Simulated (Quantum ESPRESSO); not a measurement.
# Al2O3(0001), one Al layer on each face: a series in the number of units, part 2 of 3

What law, if any, do the results for Al2O3(0001), one Al layer on each face follow against the number of units?

Quantum ESPRESSO 7.5; plane-wave DFT, PBE, GBRV ultrasoft pseudopotentials.

So far. Step 11 (Potential by pp.x, 2 units): The slope in the vacuum is 0.100 eV/Å for an applied 0.10 V/Å, as it should be.

## Step 13: Relaxation with pw.x, 3 units

System of this step: Al2O3(0001), one Al layer on each face, 3 units. The cell holds 15 atoms: 6 Al and 9 O. Its edges and angles: a = 4.815 Å, b = 4.815 Å, c = 22.102 Å, α = 90.0°, β = 90.0°, γ = 120.0°. It derives from Al2O3. Vacuum lies along c.

The input, m1.relax.in:

```
&control
  prefix = 'm1.relax'
  outdir = './out'
  pseudo_dir = './pseudo'
  nstep = 90
  forc_conv_thr = 6e-05
  calculation = 'relax'
  etot_conv_thr = 1e-07
/
&system
  ibrav = 0
  nat = 15
  ntyp = 2
  ecutwfc = 40
  ecutrho = 200
  occupations = 'fixed'
/
&electrons
  conv_thr = 1e-10
  mixing_beta = 0.4
  electron_maxstep = 120
/
&ions
/
ATOMIC_SPECIES
  Al  26.9815  al_pbe_v1.uspp.F.UPF
  O   15.9990  o_pbe_v1.2.uspp.F.UPF
CELL_PARAMETERS angstrom
  4.81477010500000 0.00000000000000 0.00000000000000
  -2.40738505250000 4.16971322504447 0.00000000000000
  0.00000000000000 0.00000000000000 22.10193302875239
ATOMIC_POSITIONS crystal
  Al  0.333333333300 0.666666666700 0.362479942776
  O   0.360666666700 0.333333333300 0.400922148974
  O   0.666666666700 0.027333333300 0.400922148974
  O   0.972666666700 0.639333333300 0.400922148974
  Al  0.000000000000 0.000000000000 0.439364355172
  Al  0.666666666700 0.333333333300 0.461557793802
  O   0.306000000000 0.000000000000 0.500000000000
  O   0.000000000000 0.306000000000 0.500000000000
  O   0.694000000000 0.694000000000 0.500000000000
  Al  0.333333333300 0.666666666700 0.538442206198
  Al  0.000000000000 0.000000000000 0.560635644828
  O   0.027333333300 0.666666666700 0.599077851026
  O   0.333333333300 0.360666666700 0.599077851026
  O   0.639333333300 0.972666666700 0.599077851026
  Al  0.666666666700 0.333333333300 0.637520057224
K_POINTS automatic
  6 6 1 0 0 0
```

On the command line:

```console
$ OMP_NUM_THREADS=1 mpirun -n 8 pw.x -nk 2 -in m1.relax.in > m1.relax.out
```

Wall time 7.6 min (8 MPI ranks of Arm Neoverse N1, shared host); peak memory 0.86 GiB.

Relaxation path:

| step | energy less that of the first step (eV) | largest force (eV/Å) |
| --- | --- | --- |
| 1 | 0.0000 | 6.6088 |
| 2 | -2.2149 | 4.7181 |
| 3 | -3.5150 | 2.4525 |
| 4 | -4.3364 | 1.2339 |
| 5 | -4.8029 | 0.7148 |
| 6 | -4.9257 | 0.6274 |
| 7 | -4.9983 | 0.5054 |
| 8 | -5.0454 | 0.3599 |
| 9 | -5.0720 | 0.3595 |
| 10 | -5.0897 | 0.2025 |
| 11 | -5.0940 | 0.0823 |
| 12 | -5.0951 | 0.0471 |
| 13 | -5.0955 | 0.0352 |
| 14 | -5.0958 | 0.0183 |
| 15 | -5.0958 | 0.0073 |
| 16 | -5.0958 | 0.0033 |
| 17 | -5.0958 | 0.0020 |
| 18 | -5.0958 | 0.0010 |
| 19 | -5.0958 | 0.0003 |

The atoms that moved most (Å):

| atom | dx | dy | dz | length |
| --- | --- | --- | --- | --- |
| Al1 | 0.000 | 0.000 | 0.853 | 0.853 |
| Al15 | 0.000 | 0.000 | -0.853 | 0.853 |
| Al10 | 0.000 | 0.000 | 0.219 | 0.219 |
| Al6 | 0.000 | 0.000 | -0.219 | 0.219 |
| O4 | -0.035 | 0.079 | 0.016 | 0.088 |
| O13 | -0.035 | -0.079 | -0.016 | 0.088 |
| O12 | -0.051 | 0.070 | -0.016 | 0.088 |
| O2 | -0.051 | -0.070 | 0.016 | 0.088 |

The relaxation lowers the energy by 340 meV an atom.

Read from the output:

| Property | Result |
| --- | --- |
| free energy | -4525.8226 eV |
| valence top, on the run's zero | -2.726 eV |

## Step 14: Ground state, 3 units

The input, m1.f0.in:

```
&control
  prefix = 'm1.f0'
  outdir = './out'
  pseudo_dir = './pseudo'
  calculation = 'scf'
  tprnfor = .true.
  tefield = .true.
  dipfield = .true.
/
&system
  ibrav = 0
  nat = 15
  ntyp = 2
  ecutwfc = 40
  ecutrho = 200
  occupations = 'fixed'
  edir = 3
  emaxpos = 0.97
  eopreg = 0.04
  eamp = 0.0
  nbnd = 40
/
&electrons
  conv_thr = 1e-09
  mixing_beta = 0.4
  electron_maxstep = 120
  mixing_mode = 'plain'
/
ATOMIC_SPECIES
  Al  26.9815  al_pbe_v1.uspp.F.UPF
  O   15.9990  o_pbe_v1.2.uspp.F.UPF
CELL_PARAMETERS angstrom
  4.81477010500000 0.00000000000000 0.00000000000000
  -2.40738505250000 4.16971322504447 0.00000000000000
  0.00000000000000 0.00000000000000 22.10193302875239
ATOMIC_POSITIONS crystal
  Al  0.333333333300 0.666666666700 0.401091696300
  O   0.341758220100 0.316559490200 0.401627401700
  O   0.683440509800 0.025198729800 0.401627401700
  O   0.974801270200 0.658241779900 0.401627401700
  Al  0.000000000000 0.000000000000 0.441213881900
  Al  0.666666666700 0.333333333300 0.451640289200
  O   0.317443831700 0.000000000000 0.500000000000
  O   -0.000000000000 0.317443831700 0.500000000000
  O   0.682556168300 0.682556168300 0.500000000000
  Al  0.333333333300 0.666666666700 0.548359710800
  Al  0.000000000000 0.000000000000 0.558786118100
  O   0.025198729800 0.683440509800 0.598372598300
  O   0.316559490200 0.341758220100 0.598372598300
  O   0.658241779900 0.974801270200 0.598372598300
  Al  0.666666666700 0.333333333300 0.598908303700
K_POINTS automatic
  6 6 1 0 0 0
```

On the command line:

```console
$ OMP_NUM_THREADS=1 mpirun -n 8 pw.x -nk 2 -in m1.f0.in > m1.f0.out
```

Elapsed: 78 s, on 8 MPI ranks; peak memory 0.94 GiB; 10 min of CPU time.

This step gave:

| Quantity | Value |
| --- | --- |
| dipole along the normal | 0 e·Å |
| conduction bottom, on the run's zero | 2.158 eV |
| gap by band count | 4.884 eV |

## Step 15: SCF with pw.x, 3 units: field 0.1 V/Å

m1.f1.in is the input of step 14 with these lines changed:

```diff
@@ -1,3 +1,3 @@
 &control
-  prefix = 'm1.f0'
+  prefix = 'm1.f1'
   outdir = './out'
@@ -19,3 +19,3 @@
   eopreg = 0.04
-  eamp = 0.0
+  eamp = 0.00194469
   nbnd = 40
@@ -27,2 +27,3 @@
   mixing_mode = 'plain'
+  startingpot = 'file'
 /
```

On the command line:

```console
$ cp -r out/m1.f0.save out/m1.f1.save
$ OMP_NUM_THREADS=1 mpirun -n 8 pw.x -nk 2 -in m1.f1.in > m1.f1.out
```

Run time: 60 s. Hardware: 8 MPI ranks; peak memory 0.92 GiB; 8 min of CPU time.

Read from the output:

- free energy: -4525.8253 eV
- dipole along the normal: 0.05550 e·Å
- valence top, on the run's zero: -2.708 eV
- conduction bottom, on the run's zero: 2.151 eV
- gap by band count: 4.859 eV

## Step 16: Relaxation with pw.x, 3 units: field 0.1 V/Å

m1.r1.in is the input of step 15 with these lines changed:

```diff
@@ -1,9 +1,11 @@
 &control
-  prefix = 'm1.f1'
+  prefix = 'm1.r1'
   outdir = './out'
   pseudo_dir = './pseudo'
-  calculation = 'scf'
-  tprnfor = .true.
+  nstep = 90
+  forc_conv_thr = 6e-05
+  calculation = 'relax'
   tefield = .true.
   dipfield = .true.
+  etot_conv_thr = 1e-07
 /
@@ -20,10 +22,9 @@
   eamp = 0.00194469
-  nbnd = 40
 /
 &electrons
-  conv_thr = 1e-09
+  conv_thr = 1e-10
   mixing_beta = 0.4
   electron_maxstep = 120
-  mixing_mode = 'plain'
-  startingpot = 'file'
+/
+&ions
 /
```

On the command line:

```console
$ OMP_NUM_THREADS=1 mpirun -n 8 pw.x -nk 2 -in m1.r1.in > m1.r1.out
```

Elapsed: 12 min, on 8 MPI ranks; peak memory 0.93 GiB.

Relaxation path:

| step | energy less that of the first step (eV) | largest force (eV/Å) |
| --- | --- | --- |
| 1 | 0.0000 | 0.0858 |
| 2 | -0.0007 | 0.0518 |
| 3 | -0.0009 | 0.0433 |
| 4 | -0.0011 | 0.0369 |
| 5 | -0.0013 | 0.0289 |
| 6 | -0.0015 | 0.0278 |
| 7 | -0.0018 | 0.0245 |
| 8 | -0.0019 | 0.0173 |
| 9 | -0.0020 | 0.0122 |
| 10 | -0.0020 | 0.0105 |
| 11 | -0.0020 | 0.0078 |
| 12 | -0.0020 | 0.0034 |
| 13 | -0.0020 | 0.0028 |
| 14 | -0.0020 | 0.0019 |
| 15 | -0.0020 | 0.0014 |

The atoms that moved most (Å):

| atom | dx | dy | dz | length |
| --- | --- | --- | --- | --- |
| Al1 | 0.000 | 0.000 | 0.023 | 0.023 |
| Al15 | 0.000 | 0.000 | 0.022 | 0.022 |
| Al5 | 0.000 | 0.000 | -0.007 | 0.007 |
| Al11 | 0.000 | 0.000 | -0.007 | 0.007 |
| O7 | 0.000 | -0.004 | -0.005 | 0.006 |
| O9 | -0.003 | 0.002 | -0.005 | 0.006 |
| O8 | 0.003 | 0.002 | -0.005 | 0.006 |

Read from the output:

```
free energy                    : -4525.8274 eV
dipole along the normal        : 0.09592 e·Å
valence top, on the run's zero : -2.714 eV
```

## Step 17: Relaxing the ions, 4 units

System of this step: Al2O3(0001), one Al layer on each face, 4 units. The cell holds 20 atoms: 8 Al and 12 O. Its edges and angles: a = 4.815 Å, b = 4.815 Å, c = 24.292 Å, α = 90.0°, β = 90.0°, γ = 120.0°. It derives from Al2O3. Vacuum lies along c.

The input, m2.relax.in:

```
&control
  prefix = 'm2.relax'
  outdir = './out'
  pseudo_dir = './pseudo'
  nstep = 90
  forc_conv_thr = 6e-05
  calculation = 'relax'
  etot_conv_thr = 1e-07
/
&system
  ibrav = 0
  nat = 20
  ntyp = 2
  ecutwfc = 40
  ecutrho = 200
  occupations = 'fixed'
/
&electrons
  conv_thr = 1e-10
  mixing_beta = 0.4
  electron_maxstep = 120
/
&ions
/
ATOMIC_SPECIES
  Al  26.9815  al_pbe_v1.uspp.F.UPF
  O   15.9990  o_pbe_v1.2.uspp.F.UPF
CELL_PARAMETERS angstrom
  4.81477010500000 0.00000000000000 0.00000000000000
  -2.40738505250000 4.16971322504447 0.00000000000000
  0.00000000000000 0.00000000000000 24.29174505675239
ATOMIC_POSITIONS crystal
  Al  0.333333333300 0.666666666700 0.329803700837
  O   0.360666666700 0.333333333300 0.364780482657
  O   0.666666666700 0.027333333300 0.364780482657
  O   0.972666666700 0.639333333300 0.364780482657
  Al  0.000000000000 0.000000000000 0.399757264476
  Al  0.666666666700 0.333333333300 0.419950045733
  O   0.306000000000 0.000000000000 0.454926827552
  O   0.000000000000 0.306000000000 0.454926827552
  O   0.694000000000 0.694000000000 0.454926827552
  Al  0.333333333300 0.666666666700 0.489903609372
  Al  0.000000000000 0.000000000000 0.510096390628
  O   0.027333333300 0.666666666700 0.545073172448
  O   0.333333333300 0.360666666700 0.545073172448
  O   0.639333333300 0.972666666700 0.545073172448
  Al  0.666666666700 0.333333333300 0.580049954267
  Al  0.333333333300 0.666666666700 0.600242735524
  O   0.972666666700 0.333333333300 0.635219517343
  O   0.666666666700 0.639333333300 0.635219517343
  O   0.360666666700 0.027333333300 0.635219517343
  Al  0.000000000000 0.000000000000 0.670196299163
K_POINTS automatic
  6 6 1 0 0 0
```

On the command line:

```console
$ OMP_NUM_THREADS=1 mpirun -n 8 pw.x -nk 2 -in m2.relax.in > m2.relax.out
```

Elapsed: 15 min, on 8 MPI ranks; peak memory 1 GiB; 1.9 h of CPU time.

Step by step:

| step | energy less that of the first step (eV) | largest force (eV/Å) |
| --- | --- | --- |
| 1 | 0.0000 | 6.6413 |
| 2 | -2.2398 | 4.6735 |
| 3 | -3.5370 | 2.3324 |
| 4 | -4.2991 | 1.1668 |
| 5 | -4.6686 | 0.5855 |
| 6 | -4.7562 | 0.4379 |
| 7 | -4.8057 | 0.3108 |
| 8 | -4.8256 | 0.2304 |
| 9 | -4.8395 | 0.2502 |
| 10 | -4.8522 | 0.2031 |
| 11 | -4.8619 | 0.1402 |
| 12 | -4.8678 | 0.0965 |
| 13 | -4.8704 | 0.0585 |
| 14 | -4.8712 | 0.0224 |
| 15 | -4.8713 | 0.0063 |
| 16 | -4.8713 | 0.0054 |
| 17 | -4.8713 | 0.0040 |
| 18 | -4.8713 | 0.0025 |
| 19 | -4.8713 | 0.0016 |
| 20 | -4.8713 | 0.0009 |

The atoms that moved most (Å):

| atom | dx | dy | dz | length |
| --- | --- | --- | --- | --- |
| Al20 | 0.000 | 0.000 | -0.754 | 0.754 |
| Al1 | 0.000 | 0.000 | 0.754 | 0.754 |
| Al6 | 0.000 | 0.000 | -0.182 | 0.182 |
| Al15 | 0.000 | 0.000 | 0.182 | 0.182 |
| O4 | -0.033 | 0.070 | 0.000 | 0.078 |
| O19 | 0.033 | -0.070 | 0.000 | 0.078 |
| O2 | -0.044 | -0.064 | 0.000 | 0.078 |
| O17 | 0.044 | 0.064 | 0.000 | 0.078 |

The relaxation lowers the energy by 244 meV an atom.

Read from the output:

| Quantity | Value |
| --- | --- |
| free energy | -6035.3968 eV |
| valence top, on the run's zero | -1.617 eV |

## Step 18: SCF with pw.x, 4 units

The input, m2.f0.in:

```
&control
  prefix = 'm2.f0'
  outdir = './out'
  pseudo_dir = './pseudo'
  calculation = 'scf'
  tprnfor = .true.
  tefield = .true.
  dipfield = .true.
/
&system
  ibrav = 0
  nat = 20
  ntyp = 2
  ecutwfc = 40
  ecutrho = 200
  occupations = 'fixed'
  edir = 3
  emaxpos = 0.97
  eopreg = 0.04
  eamp = 0.0
  nbnd = 52
/
&electrons
  conv_thr = 1e-09
  mixing_beta = 0.4
  electron_maxstep = 120
  mixing_mode = 'plain'
/
ATOMIC_SPECIES
  Al  26.9815  al_pbe_v1.uspp.F.UPF
  O   15.9990  o_pbe_v1.2.uspp.F.UPF
CELL_PARAMETERS angstrom
  4.81477010500000 0.00000000000000 0.00000000000000
  -2.40738505250000 4.16971322504447 0.00000000000000
  0.00000000000000 0.00000000000000 24.29174505675239
ATOMIC_POSITIONS crystal
  Al  0.333333333300 0.666666666700 0.360848223400
  O   0.343781886600 0.318036310500 0.364769517900
  O   0.681963689500 0.025745576000 0.364769517900
  O   0.974254424000 0.656218113400 0.364769517900
  Al  0.000000000000 0.000000000000 0.400560516100
  Al  0.666666666700 0.333333333300 0.412459877800
  O   0.310275237500 -0.002513842500 0.454156011000
  O   0.002513842500 0.312789080000 0.454156011000
  O   0.687210920000 0.689724762500 0.454156011000
  Al  0.333333333300 0.666666666700 0.491522362400
  Al  0.000000000000 0.000000000000 0.508477637600
  O   0.023058095800 0.669180509200 0.545843989000
  O   0.330819490800 0.353877586700 0.545843989000
  O   0.646122413300 0.976941904200 0.545843989000
  Al  0.666666666700 0.333333333300 0.587540122200
  Al  0.333333333300 0.666666666700 0.599439483900
  O   0.989551446800 0.348630356100 0.635230482100
  O   0.651369643900 0.640921090600 0.635230482100
  O   0.359078909400 0.010448553200 0.635230482100
  Al  0.000000000000 0.000000000000 0.639151776600
K_POINTS automatic
  6 6 1 0 0 0
```

On the command line:

```console
$ OMP_NUM_THREADS=1 mpirun -n 8 pw.x -nk 2 -in m2.f0.in > m2.f0.out
```

The job ended after 2.2 min (8 MPI ranks; peak memory 1.1 GiB; 17 min of CPU time).

Read from the output:

| Property | Result |
| --- | --- |
| dipole along the normal | 0 e·Å |
| conduction bottom, on the run's zero | 3.073 eV |
| gap by band count | 4.690 eV |

## Step 19: SCF with pw.x, 4 units: field 0.1 V/Å

m2.f1.in is the input of step 18 with these lines changed:

```diff
@@ -1,3 +1,3 @@
 &control
-  prefix = 'm2.f0'
+  prefix = 'm2.f1'
   outdir = './out'
@@ -19,3 +19,3 @@
   eopreg = 0.04
-  eamp = 0.0
+  eamp = 0.00194469
   nbnd = 52
@@ -27,2 +27,3 @@
   mixing_mode = 'plain'
+  startingpot = 'file'
 /
```

On the command line:

```console
$ cp -r out/m2.f0.save out/m2.f1.save
$ OMP_NUM_THREADS=1 mpirun -n 8 pw.x -nk 2 -in m2.f1.in > m2.f1.out
```

Elapsed: 1.7 min, on 8 MPI ranks; peak memory 1.1 GiB.

Read from the output:

* free energy: -6035.4005 eV
* dipole along the normal: 0.07366 e·Å
* valence top, on the run's zero: -1.563 eV
* conduction bottom, on the run's zero: 3.016 eV
* gap by band count: 4.579 eV

## Step 20: Relaxing the ions, 4 units: field 0.1 V/Å

m2.r1.in is the input of step 19 with these lines changed:

```diff
@@ -1,9 +1,11 @@
 &control
-  prefix = 'm2.f1'
+  prefix = 'm2.r1'
   outdir = './out'
   pseudo_dir = './pseudo'
-  calculation = 'scf'
-  tprnfor = .true.
+  nstep = 90
+  forc_conv_thr = 6e-05
+  calculation = 'relax'
   tefield = .true.
   dipfield = .true.
+  etot_conv_thr = 1e-07
 /
@@ -20,10 +22,9 @@
   eamp = 0.00194469
-  nbnd = 52
 /
 &electrons
-  conv_thr = 1e-09
+  conv_thr = 1e-10
   mixing_beta = 0.4
   electron_maxstep = 120
-  mixing_mode = 'plain'
-  startingpot = 'file'
+/
+&ions
 /
```

On the command line:

```console
$ OMP_NUM_THREADS=1 mpirun -n 8 pw.x -nk 2 -in m2.r1.in > m2.r1.out
```

Wall time 14 min (8 MPI ranks); peak memory 1.1 GiB.

Step by step:

| step | energy less that of the first step (eV) | largest force (eV/Å) |
| --- | --- | --- |
| 1 | 0.0000 | 0.0905 |
| 2 | -0.0010 | 0.0504 |
| 3 | -0.0012 | 0.0428 |
| 4 | -0.0013 | 0.0363 |
| 5 | -0.0015 | 0.0274 |
| 6 | -0.0016 | 0.0150 |
| 7 | -0.0017 | 0.0100 |
| 8 | -0.0017 | 0.0070 |
| 9 | -0.0017 | 0.0021 |
| 10 | -0.0017 | 0.0016 |
| 11 | -0.0017 | 0.0008 |

The atoms that moved most (Å):

| atom | dx | dy | dz | length |
| --- | --- | --- | --- | --- |
| Al1 | 0.000 | 0.000 | 0.014 | 0.014 |
| Al20 | 0.000 | 0.000 | 0.014 | 0.014 |

This step gave:

* free energy: -6035.4023 eV
* dipole along the normal: 0.1086 e·Å
* valence top, on the run's zero: -1.603 eV

## Step 21: Relaxing the ions, 5 units

System of this step: Al2O3(0001), one Al layer on each face, 5 units. The cell holds 25 atoms: 10 Al and 15 O. Its edges and angles: a = 4.815 Å, b = 4.815 Å, c = 26.482 Å, α = 90.0°, β = 90.0°, γ = 120.0°. It derives from Al2O3. Vacuum lies along c.

The input, m3.relax.in:

```
&control
  prefix = 'm3.relax'
  outdir = './out'
  pseudo_dir = './pseudo'
  nstep = 90
  forc_conv_thr = 6e-05
  calculation = 'relax'
  etot_conv_thr = 1e-07
/
&system
  ibrav = 0
  nat = 25
  ntyp = 2
  ecutwfc = 40
  ecutrho = 200
  occupations = 'fixed'
/
&electrons
  conv_thr = 1e-10
  mixing_beta = 0.4
  electron_maxstep = 120
/
&ions
/
ATOMIC_SPECIES
  Al  26.9815  al_pbe_v1.uspp.F.UPF
  O   15.9990  o_pbe_v1.2.uspp.F.UPF
CELL_PARAMETERS angstrom
  4.81477010500000 0.00000000000000 0.00000000000000
  -2.40738505250000 4.16971322504447 0.00000000000000
  0.00000000000000 0.00000000000000 26.48155708475239
ATOMIC_POSITIONS crystal
  Al  0.333333333300 0.666666666700 0.302531584297
  O   0.360666666700 0.333333333300 0.334616067251
  O   0.666666666700 0.027333333300 0.334616067251
  O   0.972666666700 0.639333333300 0.334616067251
  Al  0.000000000000 0.000000000000 0.366700550204
  Al  0.666666666700 0.333333333300 0.385223550672
  O   0.306000000000 0.000000000000 0.417308033625
  O   0.000000000000 0.306000000000 0.417308033625
[... 13 atom lines left out ...]
  O   0.694000000000 0.000000000000 0.665383932749
  O   0.000000000000 0.694000000000 0.665383932749
  O   0.306000000000 0.306000000000 0.665383932749
  Al  0.333333333300 0.666666666700 0.697468415703
K_POINTS automatic
  6 6 1 0 0 0
```

On the command line:

```console
$ OMP_NUM_THREADS=1 mpirun -n 8 pw.x -nk 2 -in m3.relax.in > m3.relax.out
```

Elapsed: 23 min, on 8 MPI ranks; peak memory 1.1 GiB.

Step by step:

| step | energy less that of the first step (eV) | largest force (eV/Å) |
| --- | --- | --- |
| 1 | 0.0000 | 6.6457 |
| 2 | -2.2436 | 4.6669 |
| 3 | -3.5471 | 2.3236 |
| 4 | -4.3211 | 1.1703 |
| 5 | -4.6952 | 0.5769 |
| 6 | -4.7757 | 0.4120 |
| 7 | -4.8174 | 0.2583 |
| 8 | -4.8313 | 0.1714 |
| 9 | -4.8391 | 0.1779 |
| 10 | -4.8466 | 0.1555 |
| 11 | -4.8536 | 0.1370 |
| 12 | -4.8603 | 0.1284 |
| 13 | -4.8656 | 0.0849 |
| 14 | -4.8682 | 0.0427 |
| 15 | -4.8688 | 0.0291 |
| 16 | -4.8690 | 0.0232 |
| 17 | -4.8691 | 0.0171 |
| 18 | -4.8692 | 0.0126 |
| 19 | -4.8692 | 0.0050 |
| 20 | -4.8692 | 0.0018 |
| 21 | -4.8692 | 0.0012 |

The atoms that moved most (Å):

| atom | dx | dy | dz | length |
| --- | --- | --- | --- | --- |
| Al1 | 0.000 | 0.000 | 0.738 | 0.738 |
| Al25 | 0.000 | 0.000 | -0.738 | 0.738 |
| Al20 | 0.000 | 0.000 | 0.190 | 0.190 |
| Al6 | 0.000 | 0.000 | -0.190 | 0.190 |
| O23 | -0.032 | -0.073 | 0.002 | 0.080 |
| O4 | -0.032 | 0.073 | -0.002 | 0.080 |
| O2 | -0.047 | -0.064 | -0.002 | 0.080 |
| O22 | -0.047 | 0.064 | 0.002 | 0.080 |

The relaxation lowers the energy by 195 meV an atom.

Read from the output:

| Property | Result |
| --- | --- |
| free energy | -7545.1953 eV |
| valence top, on the run's zero | -0.8247 eV |

## Step 22: Ground state, 5 units

The input, m3.f0.in:

```
&control
  prefix = 'm3.f0'
  outdir = './out'
  pseudo_dir = './pseudo'
  calculation = 'scf'
  tprnfor = .true.
  tefield = .true.
  dipfield = .true.
/
&system
  ibrav = 0
  nat = 25
  ntyp = 2
  ecutwfc = 40
  ecutrho = 200
  occupations = 'fixed'
  edir = 3
  emaxpos = 0.97
  eopreg = 0.04
  eamp = 0.0
  nbnd = 64
/
&electrons
  conv_thr = 1e-09
  mixing_beta = 0.4
  electron_maxstep = 120
  mixing_mode = 'plain'
/
ATOMIC_SPECIES
  Al  26.9815  al_pbe_v1.uspp.F.UPF
  O   15.9990  o_pbe_v1.2.uspp.F.UPF
CELL_PARAMETERS angstrom
  4.81477010500000 0.00000000000000 0.00000000000000
  -2.40738505250000 4.16971322504447 0.00000000000000
  0.00000000000000 0.00000000000000 26.48155708475239
ATOMIC_POSITIONS crystal
  Al  0.333333333300 0.666666666700 0.330403329700
  O   0.343163047600 0.317922409100 0.334557237700
  O   0.682077590900 0.025240638400 0.334557237700
  O   0.974759361600 0.656836952400 0.334557237700
  Al  0.000000000000 0.000000000000 0.367906759500
  Al  0.666666666700 0.333333333300 0.378057732800
  O   0.310542776600 -0.000981920200 0.416604826100
  O   0.000981920200 0.311524696800 0.416604826100
[... 13 atom lines left out ...]
  O   0.691907305100 0.015410924200 0.665442762300
  O   -0.015410924200 0.676496380900 0.665442762300
  O   0.323503619100 0.308092694900 0.665442762300
  Al  0.333333333300 0.666666666700 0.669596670300
K_POINTS automatic
  6 6 1 0 0 0
```

On the command line:

```console
$ OMP_NUM_THREADS=1 mpirun -n 8 pw.x -nk 2 -in m3.f0.in > m3.f0.out
```

Run time: 3 min. Hardware: 8 MPI ranks; peak memory 1.3 GiB.

This step gave:

| Property | Result |
| --- | --- |
| dipole along the normal | 0 e·Å |
| conduction bottom, on the run's zero | 3.849 eV |
| gap by band count | 4.674 eV |

## Step 23: Self-consistent run, 5 units: field 0.1 V/Å

m3.f1.in is the input of step 22 with these lines changed:

```diff
@@ -1,3 +1,3 @@
 &control
-  prefix = 'm3.f0'
+  prefix = 'm3.f1'
   outdir = './out'
@@ -19,3 +19,3 @@
   eopreg = 0.04
-  eamp = 0.0
+  eamp = 0.00194469
   nbnd = 64
@@ -27,2 +27,3 @@
   mixing_mode = 'plain'
+  startingpot = 'file'
 /
```

On the command line:

```console
$ cp -r out/m3.f0.save out/m3.f1.save
$ OMP_NUM_THREADS=1 mpirun -n 8 pw.x -nk 2 -in m3.f1.in > m3.f1.out
```

It took 2.3 min on 8 MPI ranks; peak memory 1.2 GiB; 19 min of CPU time.

Numbers from this step:

```
free energy                          : -7545.1998 eV
dipole along the normal              : 0.09081 e·Å
valence top, on the run's zero       : -0.7452 eV
conduction bottom, on the run's zero : 3.732 eV
gap by band count                    : 4.477 eV
```

(Part 2 of 3 ends here.)

[Logs are printed without paths, hosts, clocks, repeated set-up lines and the standing remarks that a program may print on its own settings, such as how far it seeks lower states.]

[Hosts, paths, dates, database ids (printed as entryN), source tags and the programs' standing remarks are cut or masked in the printed files.]

[Maps of the electrostatic potential energy from the unnamed code leave out the sawtooth potential of an applied field or a dipole correction, so their vacuum need not be flat; planar profiles and work functions include it.]
